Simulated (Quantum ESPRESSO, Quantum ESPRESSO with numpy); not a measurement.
# GaBAs2 (invented, CuAu-ordered zincblende type): band edges, effective masses and transport, part 7 of 7

Aim: where do the bands of GaBAs2 (invented, CuAu-ordered zincblende type) have their extrema, how heavy are electrons and holes, and what Seebeck coefficient follows?

Quantum ESPRESSO 7.5; DFT PBE, scalar-relativistic, plane waves, SSSP efficiency pseudopotentials.

So far. Step 6 (Bands along a path): The path shows an indirect gap of 0.42 eV (valence top at Γ, conduction bottom at M). The least direct gap is 0.64 eV. Step 7 (Effective masses): The refined gap is 0.425 eV, within a few meV of the value on the ground-state mesh.

## (8) Boltzmann transport at constant relaxation time

The bands are interpolated by star functions and summed on a fine mesh. With rigid bands and one relaxation time τ, the Seebeck coefficient is free of τ and the conductivities scale with it.

This step: DFT PBE, scalar-relativistic, plane waves, SSSP efficiency pseudopotentials (Quantum ESPRESSO with numpy post-processing).

This step gave:

| Property | Result |
| --- | --- |
| hole density-of-states mass at 300 K | 0.745 m_e, all valleys |
| electron density-of-states mass at 300 K | 0.274 m_e, all valleys; rough where light |
| gap used | 0.4246 eV |

Rigid bands, constant relaxation time; rows that the mesh does not resolve are left out; y agrees with x. Transport, by row, the first 40 of 48 rows:

| T (K) | doping (cm^-3, + holes) | mu - E_VBM (eV) | S x (uV/K) | S z (uV/K) | sigma/tau x (1/(Ω m s)) | sigma/tau z (1/(Ω m s)) | kappa_e/tau x (W/(m K s)) | kappa_e/tau z (W/(m K s)) | S² sigma/tau x (W/(m K² s)) | S² sigma/tau z (W/(m K² s)) | R_H, B along z (cm³/C) | Lorenz number (1e-8 V²/K²) | conductivity mass (m_e) | minority/majority carriers | mean S with tau ~ 1/DOS (uV/K) |
| --- | --- | --- | --- | --- | --- | --- | --- | --- | --- | --- | --- | --- | --- | --- | --- |
| 300 | -1.00e21 | 0.8273 | -59.4 | -52.7 | 7.84e19 | 4.77e19 | 5.65e14 | 3.68e14 | 2.76e11 | 1.33e11 | -0.00362 | 2.44 | 0.413 | 2.00e-16 | -20.8 |
| 300 | -3.00e20 | 0.7112 | -95.8 | -56.1 | 2.35e19 | 2.04e19 | 1.79e14 | 1.57e14 | 2.15e11 | 6.42e10 | -0.0149 | 2.55 | 0.377 | 6.10e-14 | -3.5 |
| 300 | -1.00e20 | 0.6284 | -109.7 | -68.4 | 7.47e18 | 1.00e19 | 6.90e13 | 7.64e13 | 8.99e10 | 4.68e10 | -0.0561 | 2.86 | 0.339 | 4.50e-12 | 12 |
| 300 | -3.00e19 | 0.5371 | -110.3 | -91.6 | 2.22e18 | 3.85e18 | 1.93e13 | 2.77e13 | 2.69e10 | 3.23e10 | -0.208 | 2.67 | 0.306 | 5.10e-10 | -35.4 |
| 300 | -1.00e19 | 0.4733 | -158.6 | -147.2 | 7.60e17 | 1.43e18 | 5.55e12 | 9.03e12 | 1.91e10 | 3.09e10 | -0.629 | 2.28 | 0.287 | 1.80e-8 | -99.1 |
| 300 | -3.00e18 | 0.427 | -244 | -234.8 | 2.33e17 | 4.49e17 | 1.54e12 | 2.61e12 | 1.39e10 | 2.48e10 | -2.09 | 2.08 | 0.277 | 3.60e-7 | -185.5 |
| 300 | -1.00e18 | 0.394 | -333.2 | -324.6 | 7.83e16 | 1.52e17 | 5.02e11 | 8.59e11 | 8.69e9 | 1.60e10 | -6.26 | 2.01 | 0.274 | 3.90e-6 | -274.3 |
| 300 | -1.00e17 | 0.3323 | -528.2 | -520.2 | 7.87e15 | 1.53e16 | 5.35e10 | 8.89e10 | 2.19e9 | 4.14e9 | -62.5 | 2.1 | 0.272 | 4.20e-4 | -469.7 |
| 300 | 1.00e17 | 0.1313 | 657.5 | 624.6 | 8.99e15 | 8.66e15 | 5.54e10 | 5.14e10 | 3.89e9 | 3.38e9 | 61.7 | 2.03 | 0.317 | 4.20e-4 | 601.2 |
| 300 | 1.00e18 | 0.0712 | 459.9 | 428 | 9.03e16 | 8.63e16 | 5.24e11 | 4.52e11 | 1.91e10 | 1.58e10 | 6.14 | 1.87 | 0.317 | 4.10e-6 | 406.3 |
| 300 | 3.00e18 | 0.0414 | 365.4 | 334.3 | 2.74e17 | 2.58e17 | 1.59e12 | 1.37e12 | 3.65e10 | 2.88e10 | 2.01 | 1.89 | 0.315 | 4.40e-7 | 312 |
| 300 | 1.00e19 | 0.0055 | 263 | 234.3 | 9.39e17 | 8.49e17 | 5.57e12 | 4.67e12 | 6.49e10 | 4.66e10 | 0.569 | 1.93 | 0.31 | 3.30e-8 | 210.1 |
| 300 | 3.00e19 | -0.0362 | 175 | 151.2 | 2.98e18 | 2.46e18 | 1.82e13 | 1.46e13 | 9.14e10 | 5.62e10 | 0.161 | 2.02 | 0.301 | 2.20e-9 | 124 |
| 300 | 1.00e20 | -0.1073 | 93 | 83.1 | 1.06e19 | 7.37e18 | 6.81e13 | 4.88e13 | 9.12e10 | 5.09e10 | 0.0362 | 2.17 | 0.297 | 4.20e-11 | 55.2 |
| 300 | 3.00e20 | -0.2197 | 45.4 | 46.3 | 2.90e19 | 1.89e19 | 2.02e14 | 1.34e14 | 5.97e10 | 4.05e10 | 0.00969 | 2.34 | 0.33 | 1.80e-13 | 17.5 |
| 300 | 1.00e21 | -0.4225 | 25.4 | 31 | 7.09e19 | 5.20e19 | 5.21e14 | 3.79e14 | 4.59e10 | 5.01e10 | 0.00249 | 2.44 | 0.436 | 2.10e-17 | 5.5 |
| 600 | -1.00e21 | 0.81 | -112.1 | -99.8 | 7.70e19 | 4.84e19 | 1.06e15 | 7.43e14 | 9.68e11 | 4.83e11 | -0.0036 | 2.36 | 0.418 | 6.80e-9 | -34 |
| 600 | -3.00e20 | 0.6811 | -168.9 | -122 | 2.33e19 | 1.90e19 | 3.64e14 | 3.14e14 | 6.64e11 | 2.84e11 | -0.0141 | 2.65 | 0.387 | 2.70e-7 | -11.7 |
| 600 | -1.00e20 | 0.5858 | -213.2 | -147.6 | 7.62e18 | 8.42e18 | 1.49e14 | 1.41e14 | 3.46e11 | 1.83e11 | -0.0493 | 3.1 | 0.357 | 5.20e-6 | -28.2 |
| 600 | -3.00e19 | 0.4927 | -260.6 | -196.1 | 2.26e18 | 3.12e18 | 5.17e13 | 5.07e13 | 1.54e11 | 1.20e11 | -0.182 | 3.36 | 0.332 | 1.00e-4 | -94.2 |
| 600 | -1.00e19 | 0.4205 | -324 | -265.7 | 7.59e17 | 1.14e18 | 1.87e13 | 1.83e13 | 7.96e10 | 8.07e10 | -0.565 | 3.5 | 0.318 | 0.0013 | -173.9 |
| 600 | -3.00e18 | 0.3523 | -391.9 | -348.2 | 2.36e17 | 3.64e17 | 9.49e12 | 8.24e12 | 3.62e10 | 4.41e10 | -1.78 | 5.43 | 0.308 | 0.016 | -265.4 |
| 600 | -1.00e18 | 0.2991 | -337.9 | -363.1 | 9.91e16 | 1.46e17 | 1.21e13 | 9.42e12 | 1.13e10 | 1.92e10 | -3.28 | 16.4 | - | 0.12 | -316.6 |
| 600 | -1.00e17 | 0.2498 | 29.8 | -147.4 | 6.74e16 | 7.93e16 | 1.60e13 | 1.46e13 | 59800000 | 1.72e9 | -0.104 | 36.3 | - | 0.77 | -230.9 |
| 600 | 1.00e17 | 0.2365 | 159.5 | -32 | 6.97e16 | 7.49e16 | 1.55e13 | 1.54e13 | 1.77e9 | 77000000 | 1.45 | 36 | - | 0.77 | -157.6 |
| 600 | 1.00e18 | 0.1876 | 430.7 | 333.2 | 1.22e17 | 1.02e17 | 9.66e12 | 1.17e13 | 2.26e10 | 1.14e10 | 2.88 | 14.9 | - | 0.12 | 201.7 |
| 600 | 3.00e18 | 0.1356 | 431.9 | 398.8 | 3.05e17 | 2.38e17 | 6.60e12 | 7.13e12 | 5.68e10 | 3.78e10 | 1.35 | 4 | 0.304 | 0.016 | 338 |
| 600 | 1.00e19 | 0.071 | 343.8 | 323.9 | 9.94e17 | 7.56e17 | 1.18e13 | 9.85e12 | 1.17e11 | 7.94e10 | 0.416 | 2.03 | 0.308 | 0.0014 | 280.6 |
| 600 | 3.00e19 | 0.0057 | 252.9 | 237.1 | 3.00e18 | 2.21e18 | 3.35e13 | 2.60e13 | 1.92e11 | 1.24e11 | 0.132 | 1.89 | 0.309 | 1.30e-4 | 194.2 |
| 600 | 1.00e20 | -0.0843 | 158.7 | 150.9 | 1.00e19 | 6.91e18 | 1.16e14 | 8.61e13 | 2.52e11 | 1.57e11 | 0.0347 | 1.97 | 0.314 | 7.00e-6 | 105.4 |
| 600 | 3.00e20 | -0.2053 | 90.3 | 93.2 | 2.76e19 | 1.83e19 | 3.54e14 | 2.52e14 | 2.24e11 | 1.59e11 | 0.00999 | 2.18 | 0.345 | 2.20e-7 | 42.4 |
| 600 | 1.00e21 | -0.4126 | 52.7 | 60 | 7.03e19 | 5.15e19 | 1.03e15 | 7.41e14 | 1.95e11 | 1.85e11 | 0.00242 | 2.44 | 0.44 | 1.20e-9 | 11.3 |
| 900 | -1.00e21 | 0.7828 | -153 | -138.9 | 7.51e19 | 4.80e19 | 1.46e15 | 1.05e15 | 1.76e12 | 9.27e11 | -0.00352 | 2.22 | 0.426 | 3.40e-6 | -46.9 |
| 900 | -3.00e20 | 0.6359 | -225.3 | -181.6 | 2.29e19 | 1.76e19 | 5.10e14 | 4.38e14 | 1.16e12 | 5.80e11 | -0.0133 | 2.56 | 0.4 | 7.60e-5 | -43.4 |
| 900 | -1.00e20 | 0.5243 | -291.8 | -227.5 | 7.62e18 | 7.04e18 | 2.09e14 | 1.91e14 | 6.49e11 | 3.64e11 | -0.0436 | 3.03 | 0.38 | 9.50e-4 | -83.8 |
| 900 | -3.00e19 | 0.4163 | -357.5 | -288.9 | 2.34e18 | 2.44e18 | 1.04e14 | 8.66e13 | 2.99e11 | 2.04e11 | -0.146 | 4.61 | 0.36 | 0.013 | -155.8 |
| 900 | -1.00e19 | 0.3324 | -334.2 | -300.6 | 9.52e17 | 1.00e18 | 1.20e14 | 8.39e13 | 1.06e11 | 9.08e10 | -0.295 | 12.4 | - | 0.1 | -197 |
| 900 | -3.00e18 | 0.2741 | -142.6 | -183.4 | 6.35e17 | 6.19e17 | 1.56e14 | 1.11e14 | 1.29e10 | 2.08e10 | -0.171 | 24.9 | - | 0.44 | -148.6 |
| 900 | -1.00e18 | 0.2529 | -31.2 | -97.1 | 6.09e17 | 5.64e17 | 1.60e14 | 1.19e14 | 5.92e8 | 5.32e9 | -0.0267 | 27.4 | - | 0.76 | -98 |
| 900 | -1.00e17 | 0.2431 | 22.4 | -51.2 | 6.12e17 | 5.52e17 | 1.59e14 | 1.21e14 | 3.08e8 | 1.44e9 | 0.0459 | 27.5 | - | 0.97 | -68.3 |

Mean of the diagonal. The Seebeck coefficient by p-type doping:

| p-type doping (cm^-3) | 300 K (μV/K) | 600 K (μV/K) | 900 K (μV/K) |
| --- | --- | --- | --- |
| 1.0e17 | 647 | 95.7 | 9.3 |
| 1.0e18 | 449 | 398 | 59.5 |
| 3.0e18 | 355 | 421 | 157 |
| 1.0e19 | 253 | 337 | 298 |
| 3.0e19 | 167 | 248 | 290 |
| 1.0e20 | 89.7 | 156 | 206 |
| 3.0e20 | 45.7 | 91.2 | 133 |
| 1.0e21 | 27.3 | 55.1 | 84 |

The density of states has structure finer than the step of the table below, so its rows give means over 0.1 eV, whole bins alone (the curve runs from -1.5 to 1.92 eV). Peaks (eV: height): -1.06: 1.55, -0.86: 1.58, 1.88: 2.60.

The density of states by energy, zero at the valence-band maximum; means over each step:

| energy (eV) | density of states (states/eV/cell) |
| --- | --- |
| -1.4 | 1.31 |
| -1.3 | 1.42 |
| -1.2 | 1.39 |
| -1.1 | 1.38 |
| -1.0 | 1.33 |
| -0.9 | 1.42 |
| -0.8 | 1.26 |
| -0.7 | 0.737 |
| -0.6 | 0.566 |
| -0.5 | 0.434 |
| -0.4 | 0.333 |
| -0.3 | 0.230 |
| -0.2 | 0.154 |
| -0.1 | 0.0909 |
| 0.0 | 0.0235 |
| 0.1 | 0 |
| 0.2 | 0 |
| 0.3 | 0 |
| 0.4 | 0.00205 |
| 0.5 | 0.0212 |
| 0.6 | 0.0573 |
| 0.7 | 0.241 |
| 0.8 | 0.530 |
| 0.9 | 0.894 |
| 1.0 | 1.22 |
| 1.1 | 1.31 |
| 1.2 | 1.41 |
| 1.3 | 1.54 |
| 1.4 | 1.71 |
| 1.5 | 1.79 |
| 1.6 | 1.91 |
| 1.7 | 2.01 |
| 1.8 | 2.22 |

The hot, lightly doped rows show conduction by both carriers. Its onset is set by the gap, which a semilocal level does not get right.

Settings: bands on 16×16×12 points, 1975 star functions (5 a point), sums on 96×96×63; no shift of the gap.

The thermal density-of-states mass of electrons, 0.27 mₑ, agrees with 0.26 mₑ from the curvature and the valley count.

## (9) Outcome

```
gap                                                      : 0.425 eV, indirect
valence-band maximum                                     : Γ
conduction-band minimum                                  : M
electron masses (mₑ)                                     : 0.161, 0.331, 0.331
hole masses along [100], from the top branch down (mₑ)   : 2.41, 0.0595
hole masses along [001], from the top branch down (mₑ)   : 0.302, 0.302
Seebeck coefficient at 300 K, n-type 1e19 cm⁻³ (x, y, z) : -159, -159, -147 µV/K
Seebeck coefficient at 300 K, p-type 1e19 cm⁻³ (x, y, z) : 263, 263, 234 µV/K
```

In words: GaBAs2 (invented, CuAu-ordered zincblende type) has an indirect gap of 0.42 eV at this level, from Γ to M, with conductivity masses of 0.24 mₑ (from the curvature) for electrons and 0.32 mₑ (thermal average) for holes. The conduction valley is anisotropic: its heaviest mass is 2.1 times its lightest. A second conduction valley lies only 0.164 eV higher and fills at high doping or temperature. The valence top is 2-fold degenerate, so holes have several branches whose masses depend on direction. At 1e20 cm⁻³ and 300 K the power factor over τ is about equal for electrons and holes. At low doping and high temperature, carriers excited across this gap cut the Seebeck coefficient and raise the Lorenz number. Between 1e17 and 1e18 cm⁻³ the Seebeck coefficient of holes falls by 197 µV/K, the (k/e) ln 10 = 198 µV/K a decade of a non-degenerate gas. The order of the valleys is fragile: by their volume potentials in PBE the R valley drops below the M valley at a volume change of about +4.1 %. Semilocal functionals usually give gaps that are too small, and light masses that are too light along with them. Spin–orbit coupling is left out, which can shift and split bands of the heavier elements. The structure was built on a prototype and is not known to exist; its stability against other structures was not tested.

Wall times in the study that this comes from, which may hold more runs than are used here (Quantum ESPRESSO's pw.x, PBE, GaBAs2, 4 atoms, cutoff 60 Ry), all on 4 MPI ranks of Arm Neoverse V1, shared host:

| run | k-mesh | dense mesh | runs | wall time |
| --- | --- | --- | --- | --- |
| SCF | 6×6×4 | – | 1 | 23 s |
| cell relaxation | 6×6×6 | – | 1 | 5.5 min |
| SCF | 6×6×6 | – | 1 | 33 s |
| states at fixed density | 16×16×12 | 16×16×12 | 1 | 5.8 min |
| bands at fixed density | – | – | 2 | 75 s to 3.4 min each |

Each time is that of one step. Some steps read the files of earlier runs, which need not all be listed here.

[Launcher and loader lines and one remark on files are left out of these logs.]

[Logs are printed without paths, hosts, clocks, repeated set-up lines and the standing remarks that a program may print on its own settings, such as how far it seeks lower states.]

[Hosts, paths, dates, database ids (printed as entryN), source tags and the programs' standing remarks are cut or masked in the printed files.]
